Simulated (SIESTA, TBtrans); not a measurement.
# Green-function transport: 2 layers of ZrN(001) between Ta(100) leads (relaxed at zero bias, lead layers held), first of a series

Aim: the trend of the conductance over a series that starts from 2 layers of ZrN(001) between Ta(100) leads (relaxed at zero bias, lead layers held). The current runs along the third cell vector; the first and last atoms are layers of the leads.

Main program and level: SIESTA 5.4.2 and TBtrans 5.4.2; PBE, numerical atomic orbitals (DZP), PseudoDojo norm-conserving files converted to PSML; Green functions with half-infinite leads, in the first sound run; inputs show where later runs differ.

### Step 1. The structure

The cell holds 16 atoms: 12 Ta, 2 N and 2 Zr. Cell: a = 3.320 Å, b = 3.320 Å, c = 24.900 Å, α = 90.0°, β = 90.0°, γ = 90.0°. Regions: left electrode layer, 4 atoms (4 Ta); scattering region, 8 atoms (4 Ta, 2 N and 2 Zr); right electrode layer, 4 atoms (4 Ta). The structure's axis is c.

### Step 2. Relaxation with the leads held

The cell was put together by a script, and a conductance hangs on how the channel binds, so the channel relaxes first, in a cell of fixed length. The input lists the atoms that are held; the electrode layers are among them, since they must match the electrode run.

Contents of RELAX.fdf:

```
SystemLabel RELAX
NumberOfAtoms 16
NumberOfSpecies 3
%block ChemicalSpeciesLabel
  1 73 Ta
  2 7 N
  3 40 Zr
%endblock ChemicalSpeciesLabel
LatticeConstant 1.0 Ang
%block LatticeVectors
  3.320000 0.000000 0.000000
  0.000000 3.320000 0.000000
  0.000000 0.000000 24.900000
%endblock LatticeVectors
AtomicCoordinatesFormat Ang
%block AtomicCoordinatesAndAtomicSpecies
  0.000000 0.000000 0.830000 1
  1.660000 1.660000 2.490000 1
  0.000000 0.000000 4.150000 1
  1.660000 1.660000 5.810000 1
  0.000000 0.000000 7.470000 1
  1.660000 1.660000 9.130000 1
  1.660000 1.660000 11.330000 2
  0.000000 0.000000 11.330000 3
  0.000000 0.000000 13.570000 2
  1.660000 1.660000 13.570000 3
  0.000000 0.000000 15.770000 1
  1.660000 1.660000 17.430000 1
  0.000000 0.000000 19.090000 1
  1.660000 1.660000 20.750000 1
  0.000000 0.000000 22.410000 1
  1.660000 1.660000 24.070000 1
%endblock AtomicCoordinatesAndAtomicSpecies
XC.Functional GGA
XC.Authors PBE
PAO.BasisSize DZP
PAO.EnergyShift 0.01 Ry
PAO.SplitNorm 0.15
Mesh.Cutoff 200 Ry
ElectronicTemperature 1200 K
Spin non-polarized
MaxSCFIterations 100
SCF.MustConverge false
SCF.DM.Tolerance 0.001
SCF.H.Tolerance 0.01 eV
SCF.Mixer.Method Pulay
SCF.Mixer.Weight 0.1
SCF.Mixer.History 8
WriteMullikenPop 1
%block kgrid.MonkhorstPack
  4 0 0 0.0
  0 4 0 0.0
  0 0 1 0.0
%endblock kgrid.MonkhorstPack
MD.TypeOfRun Broyden
MD.Steps 14
MD.MaxForceTol 0.1 eV/Ang
MD.MaxDispl 0.15 Ang
Geometry.Must.Converge false
WriteForces true
WriteMDXmol true
%block Geometry.Constraints
  atom [1 -- 4]
  atom [13 -- 16]
%endblock Geometry.Constraints
```

The run is started by

```sh
$ OMP_NUM_THREADS=1 mpirun -n 8 siesta RELAX.fdf > rlx0.out
```

The log of the run:

```text
[set-up: chosen lines alone; mixer, timer, moment and ruler lines and repeats of a warning are left out throughout]
                           *  WELCOME TO SIESTA  *
reinit: Reading from file RELAX.fdf
reinit: System Label: RELAX
Semicore shell(s) with  8 electrons included in the valence for Ta
Semicore shell(s) with  8 electrons included in the valence for Zr
%block PAO.Basis                 # Define Basis set
# WARNING: This information might be incomplete!
Ta                    5                    # Species label, number of l-shells
 n=5   0   1                         # n, l, Nzeta
   2.856
   1.000
 n=6   0   2                         # n, l, Nzeta
   6.776      5.012
   1.000      1.000
 n=5   1   1                         # n, l, Nzeta
   3.407
   1.000
 n=6   1   1                         # n, l, Nzeta
   6.776
   1.000
 n=5   2   2                         # n, l, Nzeta
   6.057      4.231
   1.000      1.000
N                     2                    # Species label, number of l-shells
 n=2   0   2                         # n, l, Nzeta
   3.944      2.617
   1.000      1.000
 n=2   1   2 P   1                   # n, l, Nzeta, Polarization, NzetaPol
   4.781      3.167
   1.000      1.000
Zr                    5                    # Species label, number of l-shells
 n=4   0   1                         # n, l, Nzeta
   3.170
   1.000
 n=5   0   2                         # n, l, Nzeta
   7.890      5.955
   1.000      1.000
 n=4   1   1                         # n, l, Nzeta
   3.633
   1.000
 n=5   1   1                         # n, l, Nzeta
   7.890
   1.000
 n=4   2   2                         # n, l, Nzeta
   6.204      4.343
   1.000      1.000
%endblock PAO.Basis
siesta: System type = bulk
initatomlists: Number of atoms, orbitals, and projectors:     16   292   436
redata: Spin configuration                          = none
redata: Mesh Cutoff                                 =   200.0000 Ry
redata: Max. number of SCF Iter                     =      100
Total number of electrons:   190.000000
siesta: k-grid: Number of k-points = 11
  [ 1 -- 4 ]
  [ 13 -- 16 ]
                        Begin Broyden opt. move =      0
Attempting to read DM from file... Failed...
InitMesh: MESH = 30 x 30 x 216 = 194400
InitMesh: Mesh cutoff (required, used) =   200.000   207.975 Ry
[...]
iscf     Eharris(eV)        E_KS(eV)     FreeEng(eV)     dDmax    Ef(eV) dHmax(eV)
   scf:    1   -24400.686656   -24516.035654   -24516.620960  1.649617 -2.966124 52.485679
   scf:    2   -20658.529062   -23367.620990   -23368.020801  0.809474 -3.202732217.271545
   scf:    3   -23988.003162   -24498.795872   -24499.355911  0.672103 -3.059724 57.639732
   scf:    4   -24541.182431   -24565.282112   -24565.737187  0.226870 -3.196508 10.318026
   scf:    5   -24571.885859   -24569.876183   -24570.332502  0.090720 -3.241386  5.432489
   scf:    6   -24563.901108   -24569.367915   -24569.842725  0.071325 -3.387802 13.787627
   scf:    7   -24485.715506   -24550.096388   -24550.482656  0.189997 -3.584747 32.684757
   scf:    8   -23188.551725   -24175.648020   -24176.282564  0.564393 -3.591572129.139977
   scf:    9   -24372.230585   -24558.305171   -24558.722584  0.523950 -3.716332 26.365404
   scf:   10   -24573.994381   -24567.050165   -24567.475671  0.033959 -3.716743 17.413251
   scf:   11   -24576.713664   -24573.427259   -24573.867136  0.055485 -3.715141  6.631585
   scf:   12   -24562.310637   -24571.435486   -24571.893206  0.042608 -3.708222 11.837903
[... further lines left out ...]
   scf:    3   -28204.876423   -24494.184258   -24494.711733  7.821046 -3.657337 61.921612
   scf:    4   -24598.433752   -24564.591299   -24565.047588  0.087453 -3.711124 20.258813
   scf:    5   -24570.322963   -24568.145644   -24568.598450  0.019560 -3.714772 16.053826
   scf:    6   -24576.234051   -24574.113512   -24574.558159  0.037737 -3.724020  3.621819
   scf:    7   -24573.497656   -24574.249656   -24574.691785  0.013282 -3.728435  2.696449
   scf:    8   -24574.361009   -24574.309186   -24574.751539  0.002324 -3.728183  2.131840
   scf:    9   -24573.889107   -24574.305546   -24574.749878  0.009481 -3.725568  2.123906
   scf:   10   -24574.446798   -24574.399616   -24574.843592  0.003003 -3.726467  0.710193
   scf:   11   -24574.413261   -24574.411327   -24574.854990  0.001604 -3.726890  0.054059
   scf:   12   -24574.411511   -24574.411452   -24574.855074  0.000341 -3.726970  0.005067
SCF Convergence by DM+H criterion
max |DM_out - DM_in|         :     0.0003410365
max |H_out - H_in|      (eV) :     0.0050670237
SCF cycle converged after 12 iterations
[...]
siesta: E_KS(eV) =           -24574.4115
[...]
Max    0.565576    constrained
[...]
Begin Broyden opt. move =      2
[...]
InitMesh: MESH = 30 x 30 x 216 = 194400
InitMesh: Mesh cutoff (required, used) =   200.000   207.975 Ry
[...]
iscf     Eharris(eV)        E_KS(eV)     FreeEng(eV)     dDmax    Ef(eV) dHmax(eV)
   scf:    1   -24272.779697   -24474.257214   -24474.658856  0.167204 -3.740163 62.267991
   scf:    2   516309.579164   154034.779112   154034.636004 72.955038-24.975059**********
   scf:    3   -46111.376156   -23834.100329   -23834.604496 72.935409 -3.419908187.379965
   scf:    4   -24808.977018   -24500.590955   -24501.079774  0.253620 -3.653179 53.280613
   scf:    5   -24579.755754   -24574.076489   -24574.504728  0.149503 -3.729261  4.133103
   scf:    6   -24574.385357   -24574.406457   -24574.834649  0.007586 -3.730365  1.456425
   scf:    7   -24573.372909   -24574.170338   -24574.599310  0.012964 -3.735169  3.685101
   scf:    8   -24574.553157   -24574.415836   -24574.845387  0.008470 -3.733509  1.682087
   scf:    9   -24574.340465   -24574.452772   -24574.883102  0.008108 -3.731206  0.920880
   scf:   10   -24574.458817   -24574.456361   -24574.887299  0.001781 -3.730856  0.929315
   scf:   11   -24574.482736   -24574.475399   -24574.906196  0.002153 -3.731311  0.226998
   scf:   12   -24574.477119   -24574.476918   -24574.907571  0.001667 -3.731288  0.020545
   scf:   13   -24574.476896   -24574.476914   -24574.907598  0.000245 -3.731303  0.010637
   scf:   14   -24574.476939   -24574.476927   -24574.907608  0.000129 -3.731340  0.008589
SCF Convergence by DM+H criterion
max |DM_out - DM_in|         :     0.0001293776
max |H_out - H_in|      (eV) :     0.0085889213
SCF cycle converged after 14 iterations
[...]
siesta: E_KS(eV) =           -24574.4769
[...]
Max    0.081313    constrained
[...]
outcoor: Relaxed atomic coordinates (Ang):
[...]
siesta: Final energy (eV):
siesta:  Band Struct. =   -5532.163685
siesta:       Kinetic =    6733.143234
siesta:       Hartree =    2996.693850
siesta:         Edftu =       0.000000
siesta:       Eso     =       0.000000
siesta:    Ext. field =       0.000000
siesta:         Exch. =   -5150.140127
siesta:         Corr. =    -386.224371
siesta:     Bulk bias =       0.000000
siesta:   Exch.-corr. =   -5536.364498
siesta:  Ion-electron =  -14303.161973
siesta:       Ion-ion =  -14464.787540
siesta:       Ekinion =       0.000000
siesta: D3 dispersion =       0.000000
siesta:         Total =  -24574.476927
siesta:         Fermi =      -3.731340
siesta: Atomic forces (eV/Ang):
siesta:      1    0.000000    0.000000   -0.099397
siesta:      2    0.000000   -0.000000    0.068651
siesta:      3   -0.000000    0.000000    0.019903
siesta:      4   -0.000000    0.000000    0.548022
siesta:      5    0.000000   -0.000000    0.003084
siesta:      6   -0.000000    0.000000    0.047029
siesta:      7    0.000000   -0.000000   -0.050010
siesta:      8   -0.000000    0.000000    0.081313
siesta:      9    0.000000    0.000000    0.047122
siesta:     10    0.000000    0.000000   -0.080354
siesta:     11    0.000000    0.000000   -0.045004
siesta:     12   -0.000000   -0.000000   -0.001550
siesta:     13    0.000000    0.000000   -0.548578
siesta:     14   -0.000000   -0.000000   -0.020655
siesta:     15   -0.000000    0.000000   -0.068866
siesta:     16    0.000000   -0.000000    0.099852
siesta: ----------------------------------------
siesta:    Tot    0.000000   -0.000000    0.000564
[...]
WARNING: BASIS_ENTHALPY and BASIS_HARRIS_ENTHALPY files are deprecated. They will be removed in future releases.
[...]
Mulliken Atomic Populations:
Atom #   charge [q] valence [e]  Species
     1     0.002332   12.997668  Ta
     2     0.002086   12.997914  Ta
     3    -0.017654   13.017654  Ta
     4     0.007437   12.992563  Ta
     5    -0.002261   13.002261  Ta
     6     0.176127   12.823873  Ta
     7    -0.799120    5.799120  N
     8     0.631099   11.368901  Zr
     9    -0.799132    5.799132  N
    10     0.631041   11.368959  Zr
    11     0.176119   12.823881  Ta
    12    -0.002222   13.002222  Ta
    13     0.007539   12.992461  Ta
    14    -0.017658   13.017658  Ta
    15     0.001998   12.998002  Ta
    16     0.002271   12.997729  Ta
--------------------
 Total    -0.000000
[...]
Job completed
Job completed
```

Run time: 77 s. Hardware: 8 MPI ranks of Arm Neoverse N1, shared host; peak memory 1.6 GiB.

Relaxation path:

```
step  energy less that of the first step (eV)
   1                                   0.0000
   2                                  -0.0409
```

The atoms that moved most (Å):

```
atom     dx     dy      dz  length
Ta12  0.000  0.000  -0.064   0.064
 Ta5  0.000  0.000   0.064   0.064
  N9  0.000  0.000   0.055   0.055
  N7  0.000  0.000  -0.055   0.055
Zr10  0.000  0.000  -0.015   0.015
 Zr8  0.000  0.000   0.015   0.015
 Ta6  0.000  0.000  -0.007   0.007
Ta11  0.000  0.000   0.007   0.007
```

Final coordinates:

```xyz
16
Lattice="3.3200 0.0000 0.0000 0.0000 3.3200 0.0000 0.0000 0.0000 24.9000" Properties=species:S:1:pos:R:3 pbc="T T T"
Ta    0.0000    0.0000    0.8300
Ta    1.6600    1.6600    2.4900
Ta    0.0000    0.0000    4.1500
Ta    1.6600    1.6600    5.8100
Ta    0.0000    0.0000    7.5337
Ta    1.6600    1.6600    9.1231
N     1.6600    1.6600   11.2748
Zr    0.0000    0.0000   11.3446
N     0.0000    0.0000   13.6253
Zr    1.6600    1.6600   13.5554
Ta    0.0000    0.0000   15.7768
Ta    1.6600    1.6600   17.3662
Ta    0.0000    0.0000   19.0900
Ta    1.6600    1.6600   20.7500
Ta    0.0000    0.0000   22.4100
Ta    1.6600    1.6600   24.0700
```

This step gave:

| Property | Result |
| --- | --- |
| free energy | -24574.9076 eV |
| Fermi energy | -3.731 eV |
| orbitals | 292 |
| largest force component on a free atom | 0.08131 eV/Å |
| geometry steps | 3 |

The path lists 2 of the run's 3 geometries; the energy of the last one is missing from the table. From the first geometry to the last the energy changes by -0.106 eV.

### Step 3. Bulk run of the lead

This step: PBE, numerical atomic orbitals (DZP), PseudoDojo norm-conserving files converted to PSML; periodic bulk run (SIESTA 5.4.2).

System of this step: principal layer of the lead. The cell holds 4 atoms: 4 Ta. Cell: a = 3.320 Å, b = 3.320 Å, c = 6.640 Å, α = 90.0°, β = 90.0°, γ = 90.0°. The structure's axis is c.

First the electrode alone: a periodic run of one principal layer, saved for the self-energies. Its Fermi level is the reference for all that follows.

Contents of ELEC.fdf:

```
SystemLabel ELEC
NumberOfAtoms 4
NumberOfSpecies 3
%block ChemicalSpeciesLabel
  1 73 Ta
  2 7 N
  3 40 Zr
%endblock ChemicalSpeciesLabel
LatticeConstant 1.0 Ang
%block LatticeVectors
  3.320000 0.000000 0.000000
  0.000000 3.320000 0.000000
  0.000000 0.000000 6.640000
%endblock LatticeVectors
AtomicCoordinatesFormat Ang
%block AtomicCoordinatesAndAtomicSpecies
  0.000000 0.000000 0.830000 1
  1.660000 1.660000 2.490000 1
  0.000000 0.000000 4.150000 1
  1.660000 1.660000 5.810000 1
%endblock AtomicCoordinatesAndAtomicSpecies
XC.Functional GGA
XC.Authors PBE
PAO.BasisSize DZP
PAO.EnergyShift 0.01 Ry
PAO.SplitNorm 0.15
Mesh.Cutoff 300 Ry
ElectronicTemperature 300 K
Spin non-polarized
MaxSCFIterations 200
SCF.MustConverge true
SCF.DM.Tolerance 0.0001
SCF.H.Tolerance 0.001 eV
SCF.Mixer.Method Pulay
SCF.Mixer.Weight 0.05
SCF.Mixer.History 10
WriteMullikenPop 1
%block kgrid.MonkhorstPack
  8 0 0 0.0
  0 8 0 0.0
  0 0 14 0.0
%endblock kgrid.MonkhorstPack
Diag.ParallelOverK true
TS.HS.Save true
TS.DE.Save true
```

The run is started by

```sh
$ OMP_NUM_THREADS=1 mpirun -n 8 siesta ELEC.fdf > s0.lead.out
```

The log of the run:

```text
[set-up: chosen lines alone; mixer, timer, moment and ruler lines and repeats of a warning are left out throughout]
                           *  WELCOME TO SIESTA  *
reinit: Reading from file ELEC.fdf
reinit: System Label: ELEC
Semicore shell(s) with  8 electrons included in the valence for Ta
Semicore shell(s) with  8 electrons included in the valence for Zr
%block PAO.Basis                 # Define Basis set
# WARNING: This information might be incomplete!
Ta                    5                    # Species label, number of l-shells
 n=5   0   1                         # n, l, Nzeta
   2.856
   1.000
 n=6   0   2                         # n, l, Nzeta
   6.776      5.012
   1.000      1.000
 n=5   1   1                         # n, l, Nzeta
   3.407
   1.000
 n=6   1   1                         # n, l, Nzeta
   6.776
   1.000
 n=5   2   2                         # n, l, Nzeta
   6.057      4.231
   1.000      1.000
N                     2                    # Species label, number of l-shells
 n=2   0   2                         # n, l, Nzeta
   3.944      2.617
   1.000      1.000
 n=2   1   2 P   1                   # n, l, Nzeta, Polarization, NzetaPol
   4.781      3.167
   1.000      1.000
Zr                    5                    # Species label, number of l-shells
 n=4   0   1                         # n, l, Nzeta
   3.170
   1.000
 n=5   0   2                         # n, l, Nzeta
   7.890      5.955
   1.000      1.000
 n=4   1   1                         # n, l, Nzeta
   3.633
   1.000
 n=5   1   1                         # n, l, Nzeta
   7.890
   1.000
 n=4   2   2                         # n, l, Nzeta
   6.204      4.343
   1.000      1.000
%endblock PAO.Basis
siesta: System type = bulk
initatomlists: Number of atoms, orbitals, and projectors:      4    76   128
redata: Spin configuration                          = none
redata: Mesh Cutoff                                 =   300.0000 Ry
redata: Max. number of SCF Iter                     =      200
Total number of electrons:    52.000000
siesta: k-grid: Number of k-points = 488
Attempting to read DM from file... Failed...
InitMesh: MESH = 36 x 36 x 72 = 93312
InitMesh: Mesh cutoff (required, used) =   300.000   324.961 Ry
[...]
iscf     Eharris(eV)        E_KS(eV)     FreeEng(eV)     dDmax    Ef(eV) dHmax(eV)
   scf:    1    -7079.882229    -7080.986430    -7080.995951  0.721360 -2.813639  5.249567
   scf:    2    -7081.614792    -7081.302763    -7081.312344  0.018899 -2.862036  4.854755
   scf:    3    -7084.345432    -7083.163192    -7083.175221  0.196154 -3.539033  0.037239
   scf:    4    -7083.164395    -7083.163971    -7083.176014  0.003818 -3.524208  0.073413
   scf:    5    -7083.165109    -7083.164562    -7083.176631  0.010390 -3.538685  0.011110
   scf:    6    -7083.164573    -7083.164568    -7083.176637  0.000229 -3.539358  0.008370
   scf:    7    -7083.164569    -7083.164569    -7083.176640  0.001043 -3.542762  0.001549
mix: Pulay -- inversion failed, > SVD [rank/size] 3 / 6
   scf:    8    -7083.164570    -7083.164570    -7083.176641  0.000106 -3.542356  0.000254
   scf:    9    -7083.164570    -7083.164570    -7083.176641  0.000009 -3.542322  0.000135
SCF Convergence by DM+H criterion
max |DM_out - DM_in|         :     0.0000092798
max |H_out - H_in|      (eV) :     0.0001352062
SCF cycle converged after 9 iterations
[...]
siesta: E_KS(eV) =            -7083.1646
[...]
Max    0.000000    constrained
[...]
siesta: Final energy (eV):
siesta:  Band Struct. =   -1572.855929
siesta:       Kinetic =    1859.616721
siesta:       Hartree =     801.902644
siesta:         Edftu =       0.000000
siesta:       Eso     =       0.000000
siesta:    Ext. field =       0.000000
siesta:         Exch. =   -1497.572097
siesta:         Corr. =    -111.235603
siesta:     Bulk bias =       0.000000
siesta:   Exch.-corr. =   -1608.807700
siesta:  Ion-electron =   -3929.164748
siesta:       Ion-ion =   -4206.711487
siesta:       Ekinion =       0.000000
siesta: D3 dispersion =       0.000000
siesta:         Total =   -7083.164570
siesta:         Fermi =      -3.542322
[...]
WARNING: BASIS_ENTHALPY and BASIS_HARRIS_ENTHALPY files are deprecated. They will be removed in future releases.
[...]
Mulliken Atomic Populations:
Atom #   charge [q] valence [e]  Species
     1    -0.000000   13.000000  Ta
     2    -0.000000   13.000000  Ta
     3     0.000000   13.000000  Ta
     4     0.000000   13.000000  Ta
--------------------
 Total    -0.000000
[...]
Job completed
Job completed
```

It took 15 s on 8 MPI ranks; peak memory 1.5 GiB.

Numbers from this step:

```yaml
free_energy: -7083.1766 eV
fermi_energy: -3.542 eV
orbitals: 76
largest_coupling_past_the_next_principal_layer: 0 eV
```

SIESTA lists orbital radii in bohr. The longest on the lead's atoms, 6.78 bohr, is 3.59 Å, so two such orbitals overlap up to 7.17 Å; the nearest atoms of layers two apart are 8.63 Å apart. The projectors of the pseudopotentials let the Hamiltonian reach a little farther than the overlap.

A principal layer may touch only the next one. The stored Hamiltonian has no element past the next layer.

[end of part 1 of 4]

[Logs are printed without paths, hosts, clocks, repeated set-up lines and the standing remarks that a program may print on its own settings, such as how far it seeks lower states.]

[Hosts, paths, dates, database ids (printed as entryN), source tags and the programs' standing remarks are cut or masked in the printed files.]

[The hand estimate by Mott's formula is printed only where it lies within 25 % of the full integral.]
